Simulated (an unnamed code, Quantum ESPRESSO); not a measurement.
# 2H-WSeTe, 2 layers, AA' stacking: the gap along the path at a withheld member of a series

**Set-up.** Quantum ESPRESSO 7.5, PBE, GBRV ultrasoft. Cell and atoms are relaxed without a field with a D3(BJ) correction and then held. Sawtooth field with dipole correction, 17 Å of vacuum in the starting cell, Fermi-Dirac smearing of 0.002 Ry; bands along a path at each field. The series steps the field along the normal.

```tsv
field along the normal	gap along the path (eV)
0 V/Å	0.789
0.05 V/Å	0.757
0.2 V/Å	0.659
0.3 V/Å	0.593
0.4 V/Å	0.528
```

**Question.** What is the gap along the path at 0.1 V/Å?

**Fit.** The rows at 0.05 V/Å and 0.2 V/Å give a slope of (0.659 − (0.757))/(0.2 − (0.05)) = −0.6533, so a straight line gives 0.724 eV. A parabola through these and the row at 0 V/Å gives 0.725 eV.

**The withheld run.** 0.725 eV. The line misses by −0.001 and the parabola by 0.000 eV. Both misses are under 5 % of the step from the nearer row.

Caveats: Ions are held; semilocal gaps are too small; in strong fields empty levels can belong to the vacuum; one stacking. Members without a usable value, or on the other side of zero field or charge, are not listed.

Measured cost of this study's runs, whether or not they are used above (PBE, TeWSe, 6 atoms), all on 4 MPI ranks of Arm Neoverse V1, shared host:

| program | run | k-mesh | cutoff | runs | wall time |
| --- | --- | --- | --- | --- | --- |
| Quantum ESPRESSO's pw.x | SCF | 12×12×1 | 40 Ry | 11 | 2.7 to 5.5 min each |
| Quantum ESPRESSO's pp.x | post-processing | – | – | 11 | 1.4 s each |
| Quantum ESPRESSO's pw.x | bands at fixed density | – | 40 Ry | 11 | 66 to 73 s each |

Each time is that of one step. Some steps read the files of earlier runs, which need not all be listed here.

[Logs are printed without paths, hosts, clocks, repeated set-up lines and the standing remarks that a program may print on its own settings, such as how far it seeks lower states.]
